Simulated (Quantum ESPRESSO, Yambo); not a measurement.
# Excitons of PdS2 (1T monolayer): kernels and approximations, part 3 of 4

Aim: follow the lowest exciton of PdS2 (1T monolayer) as the mesh is refined.

Quantum ESPRESSO 7.5 and Yambo 5.3.0; PBE and many-body steps on it, plane waves. Known limits of the many-body steps: not at the basis limit; no spin polarisation; d states lean on the start; no spin-orbit coupling; bindings not settled in the k mesh.

So far. Step 10 (Finite momentum (q 3)): The lowest state lies at 1.829 eV.

In doubt: a PseudoDojo file used here is known to give poor structures and forces, which bears on pressures, cells, forces and phonons.

## Step 12: One G vector in the direct term

Level of this step: Bethe-Salpeter equation on PBE with a scissors shift, plane waves, norm-conserving pseudopotentials (Yambo).

bse9.in reads:

```
optics
bss
bse
em1s
dipoles
rim_cut
rim_w
RandQpts= 3000000
RandGvec= 100 RL
CUTGeo= "slab z"
RandGvecW= 9 RL
Chimod= "HARTREE"
BSKmod= "SEX"
BSEmod= "resonant"
BSSmod= "d"
BSENGexx= 30 Ry
BSENGBlk= 1 RL
% BSEQptR
 1 | 1 |
%
% BSEBands
 12 | 17 |
%
% BEnRange
 0 | 6 | eV
%
% BDmRange
 0.1 | 0.1 | eV
%
BEnSteps= 121
% BLongDir
 1 | 0 | 0 |
%
% BndsRnXs
 1 | 67 |
%
NGsBlkXs= 6 Ry
% LongDrXs
 1 | 1 | 0 |
%
% KfnQP_E
 1.084 | 1.0 | 1.0 |
%
WRbsWF
```

On the command line:

```console
OMP_NUM_THREADS=1 mpirun -n 4 yambo -F bse9.in -J bse9,bse2_W -C bse9 > bse9.log
```

What it wrote:

```text
 Yambo, version 5.3.0

 [02] CORE Variables Setup
 =========================

  [... cell, symmetries and grids as in the set-up ...]

  [02.05] Energies & Occupations
  ==============================

  [X] === General ===
  [X] Electronic Temperature                        :  0.000000  0.000000 [eV K]
  [X] Bosonic    Temperature                        :  0.000000  0.000000 [eV K]
  [X] Finite Temperature mode                       : no
  [X] El. density                                   :  0.18323E+24 [cm-3]
  [X] Fermi Level                                   : -1.174310 [eV]

  [X] === Gaps and Widths ===
  [X] Conduction Band Min                           :  1.503931 [eV]
  [X] Valence Band Max                              :  0.000000 [eV]
  [X] Filled Bands                                  :  15
  [X] Empty Bands                                   :   16  127
  [X] Direct Gap                                    :  1.601888 [eV]
  [X] Direct Gap localized at k                     :  2
  [X] Indirect Gap                                  :  1.503931 [eV]
  [X] Indirect Gap between kpts                     :  1  2
  [X] Last valence band width                       :  1.252275 [eV]
  [X] 1st conduction band width                     :  1.047930 [eV]

 [03] Transferred momenta grid and indexing
 ==========================================

 IBZ Q-points                                      :   7
 BZ  Q-points                                      :   36

 K/Q-points units:
 rlu = crystal or reduced units; cc = cartesian coordinates; iku = interal k-units

 Q [1]          [rlu]:  0.000000  0.000000  0.000000
 Q [2]          [rlu]: -0.38927E-16  0.16667       0.0000
 Q [3]          [rlu]: -0.77854E-16  0.33333       0.0000
[...]

 [12] Game Over & Game summary
[key lines of the parts left out:]
```

The run ended normally, though the input holds a fault or crude settings.

The fault put into this input: one G vector in the direct term.

## Step 13: Empty states on the mesh, 9×9×1 mesh, 43 bands

This step: Quantum ESPRESSO 7.5; DFT, PBE, plane waves, norm-conserving pseudopotentials.

pw.in reads:

```
&control
  calculation = 'nscf'
  prefix = 'x'
  outdir = 'o'
  pseudo_dir = 'pseudo'
/
&system
  ibrav = 0
  nat = 3
  ntyp = 2
  ecutwfc = 74.0
  nbnd = 43
  force_symmorphic = .true.
/
&electrons
  conv_thr = 1e-9
  electron_maxstep = 80
  diago_full_acc = .true.
  diago_thr_init = 5e-6
/
ATOMIC_SPECIES
  Pd 106.42 Pd.upf
  S 32.06 S.upf
CELL_PARAMETERS angstrom
  3.5501569338 0.0000000000 0.0000000000
  -1.7750784670 3.0745260921 0.0000000000
  0.0000000000 0.0000000000 15.0000000000
ATOMIC_POSITIONS crystal
  Pd 0.0000000000 0.0000000000 0.5000000000
  S 0.3333333333 0.6666666667 0.5829582139
  S 0.6666666667 0.3333333333 0.4170417861
K_POINTS automatic
  9 9 1 0 0 0
```

On the command line:

```console
OMP_NUM_THREADS=1 mpirun -n 4 pw.x -nk 4 -in pw.in > pw.out
```

What it wrote:

```text
[banner, memory and clock lines left out]
Program PWSCF v.7.5 starts

     Atomic positions and unit cell read from directory:
     o/x.save/

     Message from routine setup:
     using ibrav=0 with symmetry is DISCOURAGED, use correct ibrav instead

     G-vector sticks info

     bravais-lattice index     =            0
     lattice parameter (alat)  =       6.7088  a.u.
     unit-cell volume          =    1104.8761 (a.u.)^3
     number of atoms/cell      =            3
     number of atomic types    =            2
     number of electrons       =        30.00
[...]
19.8804  20.0135  20.0135

          k = 0.0000 0.1283 0.0000 ( 11852 PWs)   bands (ev):

[...]
18.5866  18.6307  18.9807

          k = 0.0000 0.2566 0.0000 ( 11866 PWs)   bands (ev):

[...]
9.3883   9.7734  10.1851  10.9550  11.0758  11.5760  12.2820  13.6961
    14.4703  14.6040  14.7212  15.4834  16.3073  16.8252  17.0933  17.5207
    17.8199  18.1856  18.2519

          k = 0.0000 0.3849 0.0000 ( 11890 PWs)   bands (ev):

     [... further k-points ...]

     highest occupied, lowest unoccupied level (ev):    -1.1743    0.0626

     XML data file, pseudopotentials, collected wavefunctions
```

The job ended after 12 s (4 MPI ranks; peak memory 0.47 GiB; 47 s of CPU time).

This step gave:

- gap: 1.237 eV
- k of the valence top: 0, 0, 0
- k of the conduction bottom: 0, 0.2222, 0
- least direct gap: 1.358 eV
- k points computed: 12
- lowest point of the top converged band, above the valence top: 18.32 eV

On this mesh the gap is 1.237 eV.

## Step 14: Conversion and set-up

This step: Yambo 5.3.0; conversion and set-up on PBE, plane waves, norm-conserving pseudopotentials.

On the command line:

```console
(cd o/x.save; p2y > p2y.log; mv SAVE ../..); yambo > setup.log
```

What it wrote:

```text
 Yambo, version 5.3.0

 [02] CORE Variables Setup
 =========================

  [02.01] Unit cells
  ==================

  Cell kind             :  HCP
  Atoms in the cell     :  Pd  S
  number of Pd atoms    :  1
  number of S  atoms    :  2

  List of atomic masses
  Mass of Pd    :  106.4200
  Mass of S     :  32.06000

  List of atomic coordinates    : [cc]
  Pd1       :   0.00000   0.00000  14.17295  order 1
  S1       : -0.46142E-09   3.8733       16.524      order 2
  S2       :   3.35441   1.93667  11.82142  order 3

[...]
K/Q-points units:
 rlu = crystal or reduced units; cc = cartesian coordinates; iku = interal k-units

 Q [ 1]         [rlu]:  0.000000  0.000000  0.000000
 Q [ 2]         [rlu]: -0.25951E-16  0.11111       0.0000
 Q [ 3]         [rlu]: -0.51903E-16  0.22222       0.0000
[...]
Q [ 8]         [rlu]:  0.111111  0.333333  0.000000
 Q [ 9]         [rlu]:  0.111111  0.444444  0.000000
 Q [10]         [rlu]:  0.222222  0.222222  0.000000
 Q [11]         [rlu]:  0.222222  0.333333  0.000000
 Q [12]         [rlu]:  0.333333  0.333333  0.000000

  [03.01] X indexes
  =================

   [03.01.01] Sigma indexes
   ========================

 [06] Game Over & Game summary
```

## Step 15: k mesh (9×9×1)

This step: Bethe-Salpeter equation on PBE with a scissors shift, plane waves, norm-conserving pseudopotentials.

bse10.in, as its differences from bse9.in of step 12:

```diff
@@ -16,3 +16,3 @@
 BSENGexx= 30 Ry
-BSENGBlk= 1 RL
+BSENGBlk= 4 Ry
 % BSEQptR
@@ -21,3 +21,3 @@
 % BSEBands
- 12 | 17 |
+ 10 | 17 |
 %
@@ -34,5 +34,5 @@
 % BndsRnXs
- 1 | 67 |
+ 1 | 43 |
 %
-NGsBlkXs= 6 Ry
+NGsBlkXs= 4 Ry
 % LongDrXs
```

On the command line:

```console
OMP_NUM_THREADS=1 mpirun -n 4 yambo -F bse10.in -J bse10 -C bse10 > bse10.log
```

What it wrote:

```text
 Yambo, version 5.3.0

 [02] CORE Variables Setup
 =========================

  [... cell, symmetries and grids as in the set-up ...]

  [02.05] Energies & Occupations
  ==============================

  [X] === General ===
  [X] Electronic Temperature                        :  0.000000  0.000000 [eV K]
  [X] Bosonic    Temperature                        :  0.000000  0.000000 [eV K]
  [X] Finite Temperature mode                       : no
  [X] El. density                                   :  0.18323E+24 [cm-3]
[...]
< -Wc [G = 5,G`=0] > 0.511565E-5  0.00000 * < -Wc [G = 6,G`=0] > 0.794441E-4  0.00000
     < -Wc [G = 7,G`=0] > 0.794536E-4  0.00000 * < -Wc [G = 8,G`=0] >-0.131559E-4  0.00000
     < -Wc [G = 9,G`=0] >-0.131559E-4  0.00000

    [09.01.05.04] Screened interaction header I/O
    =============================================

    [09.01.05.05] Main kernel loop
    ==============================

    [09.01.05.06] Wave-Function Phases
    ==================================

    [BSE] WF phases found       :  84.02778 [o/o]

   [09.01.06] BSE solver(s) @q1
   ============================

   [09.01.07] Diago Solver @q1
   ===========================

 [12] Game Over & Game summary
```

Numbers from this step:

| Property | Result |
| --- | --- |
| transitions in the window | 972 |
| direct gap of the transition levels | 2.442 eV |
| lowest state | 1.785 eV |
| first strong exciton (over a fiftieth of the strongest listed) | 1.785 eV |
| binding of the lowest state below the direct gap | 0.6571 eV |

The lowest state lies at 1.785 eV, 0.657 eV under the direct gap.

The window of bands is narrower than in the first exciton run, so this row is not like for like with it.

## Step 16: Empty states on the mesh, 12×12×1 mesh, 43 bands

This step: Quantum ESPRESSO 7.5; DFT, PBE, plane waves, norm-conserving pseudopotentials.

Edit pw.in of step 13 so:

```diff
@@ -32,2 +32,2 @@
 K_POINTS automatic
-  9 9 1 0 0 0
+  12 12 1 0 0 0
```

On the command line:

```console
OMP_NUM_THREADS=1 mpirun -n 4 pw.x -nk 4 -in pw.in > pw.out
```

What it wrote:

```text
[banner, memory and clock lines left out]
Program PWSCF v.7.5 starts

     Atomic positions and unit cell read from directory:
     o/x.save/

     Message from routine setup:
     using ibrav=0 with symmetry is DISCOURAGED, use correct ibrav instead

     G-vector sticks info

     bravais-lattice index     =            0
     lattice parameter (alat)  =       6.7088  a.u.
     unit-cell volume          =    1104.8761 (a.u.)^3
     number of atoms/cell      =            3
     number of atomic types    =            2
     number of electrons       =        30.00
[...]
19.8804  20.0135  20.0135

          k = 0.0000 0.0962 0.0000 ( 11842 PWs)   bands (ev):

[...]
18.6748  18.7881  19.3822

          k = 0.0000 0.1925 0.0000 ( 11846 PWs)   bands (ev):

[...]
8.9177   9.7902  10.6524  10.9553  11.1473  11.8643  12.2809  13.4272
    14.6148  14.9090  15.7559  15.9775  16.5340  16.6128  17.4891  17.7420
    18.1073  18.3063  18.3783

          k = 0.0000 0.2887 0.0000 ( 11874 PWs)   bands (ev):

     [... further k-points ...]

     highest occupied, lowest unoccupied level (ev):    -1.1743    0.0670

     XML data file, pseudopotentials, collected wavefunctions
```

Run time: 19 s. Hardware: 4 MPI ranks; peak memory 0.47 GiB.

Numbers from this step:

| Quantity | Value |
| --- | --- |
| gap | 1.241 eV |
| k of the valence top | 0, 0, 0 |
| k of the conduction bottom | 0, 0.25, 0 |
| least direct gap | 1.434 eV |
| k points computed | 19 |
| lowest point of the top converged band, above the valence top | 18.17 eV |

On this mesh the gap is 1.241 eV.

## Step 17: Conversion and set-up

This step: Yambo 5.3.0; conversion and set-up on PBE, plane waves, norm-conserving pseudopotentials.

On the command line:

```console
(cd o/x.save; p2y > p2y.log; mv SAVE ../..); yambo > setup.log
```

What it wrote:

```text
 Yambo, version 5.3.0

 [02] CORE Variables Setup
 =========================

  [02.01] Unit cells
  ==================

  Cell kind             :  HCP
  Atoms in the cell     :  Pd  S
  number of Pd atoms    :  1
  number of S  atoms    :  2

  List of atomic masses
  Mass of Pd    :  106.4200
  Mass of S     :  32.06000

  List of atomic coordinates    : [cc]
  Pd1       :   0.00000   0.00000  14.17295  order 1
  S1       : -0.46142E-09   3.8733       16.524      order 2
  S2       :   3.35441   1.93667  11.82142  order 3

[...]
rlu = crystal or reduced units; cc = cartesian coordinates; iku = interal k-units

 Q [ 1]         [rlu]:  0.000000  0.000000  0.000000
 Q [ 2]         [rlu]: -0.19464E-16  0.83333E-01   0.0000
 Q [ 3]         [rlu]: -0.38927E-16  0.16667       0.0000
[...]
Q [ 8]         [rlu]:  0.083333  0.083333  0.000000
 Q [ 9]         [rlu]:  0.083333  0.166667  0.000000
 Q [10]         [rlu]:  0.083333  0.250000  0.000000
     [... 7 further rows ...]
 Q [18]         [rlu]:  0.250000  0.333333  0.000000
 Q [19]         [rlu]:  0.333333  0.333333  0.000000

  [03.01] X indexes
  =================

   [03.01.01] Sigma indexes
   ========================

 [06] Game Over & Game summary
```

## Step 18: k mesh (12×12×1)

This step: Bethe-Salpeter equation on PBE with a scissors shift, plane waves, norm-conserving pseudopotentials.

bse11.in, as its differences from bse10.in of step 15:

```diff
@@ -21,3 +21,3 @@
 % BSEBands
- 10 | 17 |
+ 12 | 17 |
 %
```

On the command line:

```console
OMP_NUM_THREADS=1 mpirun -n 4 yambo -F bse11.in -J bse11 -C bse11 > bse11.log
```

What it wrote:

```text
 Yambo, version 5.3.0

 [02] CORE Variables Setup
 =========================

  [... cell, symmetries and grids as in the set-up ...]

  [02.05] Energies & Occupations
  ==============================

  [X] === General ===
  [X] Electronic Temperature                        :  0.000000  0.000000 [eV K]
  [X] Bosonic    Temperature                        :  0.000000  0.000000 [eV K]
  [X] Finite Temperature mode                       : no
  [X] El. density                                   :  0.18323E+24 [cm-3]
[...]
< -Wc [G = 5,G`=0] >-0.691610E-6  0.00000 * < -Wc [G = 6,G`=0] > 0.516987E-4  0.00000
     < -Wc [G = 7,G`=0] > 0.517023E-4  0.00000 * < -Wc [G = 8,G`=0] >-0.620108E-5  0.00000
     < -Wc [G = 9,G`=0] >-0.620108E-5  0.00000

    [09.01.05.04] Screened interaction header I/O
    =============================================

    [09.01.05.05] Main kernel loop
    ==============================

    [09.01.05.06] Wave-Function Phases
    ==================================

    [BSE] WF phases found       :  87.71930 [o/o]

   [09.01.06] BSE solver(s) @q1
   ============================

   [09.01.07] Diago Solver @q1
   ===========================

 [12] Game Over & Game summary
```

Numbers from this step:

* transitions in the window: 1152
* direct gap of the transition levels: 2.518 eV
* lowest state: 1.884 eV
* first strong exciton (over a fiftieth of the strongest listed): 1.884 eV
* binding of the lowest state below the direct gap: 0.6346 eV

The lowest state lies at 1.884 eV, 0.635 eV under the direct gap.

Sheet polarisability (bohr); field along x; broadening 0.1 eV; transition window only. Limits: finite bands, cutoff and mesh; no spin polarisation; d states lean on the start; no spin-orbit coupling; exciton not shown settled in the k mesh. The Im polarisability of the sheet by photon energy; read off at these points:

```tsv
photon energy (eV)	BSE	no electron-hole interaction
0.00	0.291	0.155
0.20	0.352	0.178
0.40	0.436	0.206
0.60	0.556	0.242
0.80	0.737	0.289
1.00	1.03	0.351
1.20	1.55	0.437
1.40	2.67	0.562
1.60	5.90	0.753
1.80	23.7	1.08
2.00	45.8	1.70
2.10	50.3	2.26
2.20	37.7	3.23
2.40	17.4	9.66
2.60	14.8	25.0
2.75	21.1	41.3
2.80	19.5	41.5
3.00	11.7	22.2
3.20	10.1	16.9
3.40	11.1	23.4
3.60	8.49	18.6
3.80	7.67	13.6
4.00	6.02	12.5
4.20	3.58	10.4
4.40	2.74	11.6
4.60	1.87	9.05
4.80	0.990	5.24
5.00	0.552	4.69
5.20	0.352	3.12
5.40	0.268	1.85
5.60	0.218	0.825
5.80	0.183	0.479
6.00	0.157	0.348
```

The window of bands is narrower than in the first exciton run, so this row is not like for like with it.

## Step 19: Empty states on the mesh, 15×15×1 mesh, 43 bands

This step: Quantum ESPRESSO 7.5; DFT, PBE, plane waves, norm-conserving pseudopotentials.

Edit pw.in of step 16 so:

```diff
@@ -32,2 +32,2 @@
 K_POINTS automatic
-  12 12 1 0 0 0
+  15 15 1 0 0 0
```

On the command line:

```console
OMP_NUM_THREADS=1 mpirun -n 4 pw.x -nk 4 -in pw.in > pw.out
```

What it wrote:

```text
[banner, memory and clock lines left out]
Program PWSCF v.7.5 starts

     Atomic positions and unit cell read from directory:
     o/x.save/

     Message from routine setup:
     using ibrav=0 with symmetry is DISCOURAGED, use correct ibrav instead

     G-vector sticks info

     bravais-lattice index     =            0
     lattice parameter (alat)  =       6.7088  a.u.
     unit-cell volume          =    1104.8761 (a.u.)^3
     number of atoms/cell      =            3
     number of atomic types    =            2
     number of electrons       =        30.00
[...]
19.8804  20.0135  20.0135

          k = 0.0000 0.0770 0.0000 ( 11832 PWs)   bands (ev):

[...]
18.7317  18.9536  19.6006

          k = 0.0000 0.1540 0.0000 ( 11854 PWs)   bands (ev):

[...]
8.6165  10.0066  10.8697  10.9685  11.2568  12.1879  12.4188  13.2250
    14.4856  14.7436  15.8972  16.1746  16.5656  16.7689  17.4556  18.1521
    18.3772  18.5005  18.6250

          k = 0.0000 0.2309 0.0000 ( 11850 PWs)   bands (ev):

     [... further k-points ...]

     highest occupied, lowest unoccupied level (ev):    -1.1743    0.1070

     XML data file, pseudopotentials, collected wavefunctions
```

Run time: 26 s. Hardware: 4 MPI ranks; peak memory 0.47 GiB; 1.8 min of CPU time.

Numbers from this step:

```
gap                                                           : 1.281 eV
k of the valence top                                          : 0, 0, 0
k of the conduction bottom                                    : 0, 0.2667, 0
least direct gap                                              : 1.405 eV
k points computed                                             : 27
lowest point of the top converged band, above the valence top : 18.03 eV
```

On this mesh the gap is 1.281 eV.

## Step 20: Conversion and set-up

This step: Yambo 5.3.0; conversion and set-up on PBE, plane waves, norm-conserving pseudopotentials.

On the command line:

```console
(cd o/x.save; p2y > p2y.log; mv SAVE ../..); yambo > setup.log
```

What it wrote:

```text
 Yambo, version 5.3.0

 [02] CORE Variables Setup
 =========================

  [02.01] Unit cells
  ==================

  Cell kind             :  HCP
  Atoms in the cell     :  Pd  S
  number of Pd atoms    :  1
  number of S  atoms    :  2

  List of atomic masses
  Mass of Pd    :  106.4200
  Mass of S     :  32.06000

  List of atomic coordinates    : [cc]
  Pd1       :   0.00000   0.00000  14.17295  order 1
  S1       : -0.46142E-09   3.8733       16.524      order 2
  S2       :   3.35441   1.93667  11.82142  order 3

[...]
rlu = crystal or reduced units; cc = cartesian coordinates; iku = interal k-units

 Q [ 1]         [rlu]:  0.000000  0.000000  0.000000
 Q [ 2]         [rlu]: -0.15571E-16  0.66667E-01   0.0000
 Q [ 3]         [rlu]: -0.31142E-16  0.13333       0.0000
[...]
Q [ 8]         [rlu]: -0.10900E-15  0.46667       0.0000
 Q [ 9]         [rlu]:  0.066667  0.066667  0.000000
 Q [10]         [rlu]:  0.066667  0.133333  0.000000
     [... 15 further rows ...]
 Q [26]         [rlu]:  0.266667  0.333333  0.000000
 Q [27]         [rlu]:  0.333333  0.333333  0.000000

  [03.01] X indexes
  =================

   [03.01.01] Sigma indexes
   ========================

 [06] Game Over & Game summary
```

(Continued in part 4 of 4.)

[Paths, hosts, dates, memory and timing lines, banners, echoed tables and standing remarks are left out of the program output.]

[Logs are printed without paths, hosts, clocks, repeated set-up lines and the standing remarks that a program may print on its own settings, such as how far it seeks lower states.]

[Runs of the session that timed out or met a known fault of the program may be left out.]

[Hosts, paths, dates, database ids (printed as entryN), source tags and the programs' standing remarks are cut or masked in the printed files.]
